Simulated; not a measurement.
# Blue phosphorene bilayer (AB) in a perpendicular field, part 2 of 2

What dipole does a perpendicular field induce in the blue phosphorene bilayer (AB), and does the gap follow? A positive field points along +c.

Plane-wave DFT, PBE-D3(BJ), built-in PAW (the session's first sound run).

So far. Step 16 (Same geometry, cutoff 500 eV, functional r2SCAN (run 2)): The dipole is -0.0381 e·Å.

## 17. Response at this level

This step: plane-wave DFT, r2SCAN, built-in PAW; response to a field along the normal, atoms held.

The induced dipole is that of a conductor 7.51 Å thick.

## 18. Same geometry, cutoff 420 eV, functional HSE06

This step: plane-wave DFT, HSE06, built-in PAW.

The geometry is kept and the functional is HSE06; other changes against the main runs: SCF threshold 1.0e-10 → 1.0e-09 eV, k-mesh 18×18×1 → 6×6×1 and no dispersion term, which doesn't act on the electrons.

Contents of input.yaml:

```yaml
crystal:
  lattice:
    - [3.2572614148, 0.0, 0.0]
    - [-1.6286307074, 2.820871132, 0.0]
    - [0.0, 0.0, 23.8234973553]
  atoms:
    - { symbol: P, position: [0.6666666667, 0.3333333333, 0.3777782861] }
    - { symbol: P, position: [0.3333333333, 0.6666666667, 0.4299479883] }
    - { symbol: P, position: [0.0, 0.0, 0.5700520117] }
    - { symbol: P, position: [0.6666666667, 0.3333333333, 0.6222217139] }
kpoints:
  mp_grid: { grid: [6, 6, 1] }
hamiltonian:
  xc: hse06
scf:
  occupations: { method: fermi_dirac, width: 0.02585 }
  convergence: { dr2_threshold: 1.0e-09 }
efield:
  axis: 3
  dipole_correction: true
  ramp_position: 0.97
  ramp_width: 0.06
  amplitude: 0.1
output:
  write_potential: true
  write_density: true
  volumetric_format: npy
```

The run is started by

```console
$ dft run input.yaml --threads 2 --pin off --max-ram 3072MiB --backend cpu --events-out ev --progress --plain --runs-dir out
```

The job ended after 45 s (2 threads of Intel Xeon 6975P-C (Granite Rapids), shared host; peak memory 1.8 GiB).

A gap read on the k-mesh alone can miss the band edges.

The dipole is 0.0378 e·Å.

## 19. Same geometry, cutoff 420 eV, functional HSE06 (run 2)

Changes to input.yaml since step 18:

```diff
@@ -22,3 +22,3 @@
   ramp_width: 0.06
-  amplitude: 0.1
+  amplitude: -0.1
 output:
```

Elapsed: 48 s, on 2 threads; peak memory 1.8 GiB; 44 s of CPU time.

The dipole is -0.0378 e·Å.

## 20. Side by side

Times are for 2 threads of Intel Xeon 6975P-C (Granite Rapids), shared host. Results by setting:

| no. | functional | field | dipole along the normal (e·Å) | time | memory (GiB) |
| --- | --- | --- | --- | --- | --- |
| 1 | lda | 0.1 V/Å | 0.03909 | 2.5 s | 0.36 |
| 2 | lda | -0.1 V/Å | -0.03909 | 2.7 s | 0.37 |
| 3 | pbe | 0.1 V/Å | 0.03868 | 2.6 s | 0.38 |
| 4 | pbe | -0.1 V/Å | -0.03868 | 2.5 s | 0.37 |
| 5 | r2scan | 0.1 V/Å | 0.03813 | 7 s | 0.66 |
| 6 | r2scan | -0.1 V/Å | -0.03813 | 6.5 s | 0.68 |
| 7 | hse06 | 0.1 V/Å | 0.03779 | 45 s | 1.8 |
| 8 | hse06 | -0.1 V/Å | -0.03779 | 48 s | 1.8 |

## 21. Response at this level

This step: plane-wave DFT, HSE06, built-in PAW; response to a field along the normal, atoms held.

The induced dipole is that of a conductor 7.44 Å thick.

## 22. A changed input: scf.lower_state_search = "off"

This step: plane-wave DFT, PBE-D3(BJ), built-in PAW.

A run with a changed input: it repeats the earlier run at 0.1 V/Å with scf.lower_state_search to off.

input.yaml, the sections that differ from step 19:

```yaml
kpoints:
  mp_grid: { grid: [18, 18, 1] }
  band_path:
    path: [[0, 0, 0], [0.5, 0, 0], [0.33333333, 0.33333333, 0], [0, 0, 0]]
    npoints: 16
hamiltonian:
  xc: pbe
  dispersion: d3bj
scf:
  occupations: { method: fermi_dirac, width: 0.02585 }
  convergence: { dr2_threshold: 1.0e-10 }
  lower_state_search: "off"
efield:
  axis: 3
  dipole_correction: true
  ramp_position: 0.97
  ramp_width: 0.06
  amplitude: 0.1
# crystal, output: as in step 19
```

The job ended after 12 s (2 threads; peak memory 0.47 GiB).

Numbers from this step:

- gap on the k-mesh: 1.169 eV
- dipole along the normal: 0.03857 e·Å
- gap along the path: 1.155 eV
- smallest direct gap along the path: 1.700 eV
- gap, the smaller of path and mesh: 1.155 eV

The electronic bands at the labelled points (eV, zero at the Fermi level of the run, which the smearing sets inside the gap):

| point | band 7 | band 8 | band 9 | band 10 | band 11 | band 12 | band 13 | band 14 |
| --- | --- | --- | --- | --- | --- | --- | --- | --- |
| Γ | -1.27 | -1.19 | -1.19 | -0.76 | 2.74 | 2.74 | 2.75 | 2.86 |
| halfway | -2.64 | -2.55 | -1.73 | -0.71 | 1.09 | 1.25 | 3.63 | 4.09 |
| M | -3.47 | -3.38 | -2.89 | -2.23 | 0.75 | 0.97 | 1.75 | 2.92 |
| halfway | -3.79 | -3.72 | -2.74 | -2.23 | 1.39 | 2.19 | 2.99 | 3.15 |
| K | -3.02 | -3.01 | -2.95 | -2.81 | 0.93 | 1.00 | 3.68 | 4.32 |
| halfway | -3.96 | -3.87 | -1.61 | -0.74 | 2.17 | 2.68 | 3.06 | 3.20 |
| Γ | -1.27 | -1.19 | -1.19 | -0.76 | 2.74 | 2.74 | 2.75 | 2.86 |

| quantity | this run | earlier run | difference |
| --- | --- | --- | --- |
| dipole along the normal (e·Å) | 0.03857 | 0.03857 | 0 |
| gap along the path (eV) | 1.155 | 1.155 | 0 |
| smallest direct gap along the path (eV) | 1.700 | 1.700 | 0 |
| gap on the k-mesh (eV) | 1.169 | 1.169 | 0 |

Nothing in the table moves by 0.01 in its unit (for the dipole 0.5 % and 5e-5 e·Å).

## 23. A changed input

Another changed input: it repeats the earlier run at 0.1 V/Å with efield.amplitude from 0.1 to -0.2 and efield.dipole_correction from true to false.

Changes to input.yaml since step 22:

```diff
@@ -21,9 +21,8 @@
   convergence: { dr2_threshold: 1.0e-10 }
-  lower_state_search: "off"
 efield:
   axis: 3
-  dipole_correction: true
+  dipole_correction: false
   ramp_position: 0.97
   ramp_width: 0.06
-  amplitude: 0.1
+  amplitude: -0.2
 output:
```

Run time: 11 s. Hardware: 2 threads; peak memory 0.48 GiB.

| quantity | this run | earlier run | difference |
| --- | --- | --- | --- |
| dipole along the normal (e·Å) | -0.1134 | 0.03857 | -0.15 |
| gap along the path (eV) | 1.123 | 1.155 | -0.032 |
| smallest direct gap along the path (eV) | 1.654 | 1.700 | -0.046 |
| gap on the k-mesh (eV) | 1.137 | 1.169 | -0.032 |

The applied field differs, and the slope found earlier predicts a dipole of -0.0774 e·Å; this run gives -0.113 e·Å, 0.036 e·Å less.

With the dipole correction off, the periodic images add a field of their own to the typed one.

Besides the dipole, what moves beyond 0.01 in its unit (for the dipole 0.5 % and 5e-5 e·Å): smallest direct gap along the path (-0.0464 eV), gap on the k-mesh (-0.0318 eV) and gap along the path (-0.0315 eV).

These numbers are not those of the isolated slab.

## 24. Summary of results

```
gap without field                          : 1.16 eV
ionisation energy, upper face              : 5.62 eV
electron affinity, upper face              : 4.46 eV
equivalent conductor thickness, atoms held : 7.60 Å
equivalent conductor thickness, LDA        : 7.70 Å
equivalent conductor thickness, PBE        : 7.62 Å
equivalent conductor thickness, r2SCAN     : 7.51 Å
equivalent conductor thickness, HSE06      : 7.44 Å
```

**Reading.** The induced dipole equals that of a perfect conductor 7.60 Å thick, while the outer atoms lie 5.82 Å apart; an out-of-plane ε follows only once a thickness t is chosen, by 1 − 1/ε = 7.60 Å / t. The gap goes from 1.16 eV to 1.06 eV at 0.5 V/Å. Across the functionals the thickness runs from 7.44 to 7.70 Å; those runs use a coarser k-mesh, so they are to be compared with each other. Semilocal functionals give gaps that are too small, and excitons are not included.

[Logs are printed without paths, hosts, clocks, repeated set-up lines and the standing remarks that a program may print on its own settings, such as how far it seeks lower states.]

[Hosts, paths, dates, database ids (printed as entryN), source tags and the programs' standing remarks are cut or masked in the printed files.]

[Maps of the electrostatic potential energy from the program leave out the sawtooth potential of an applied field or a dipole correction, so their vacuum need not be flat; planar profiles and work functions include it.]
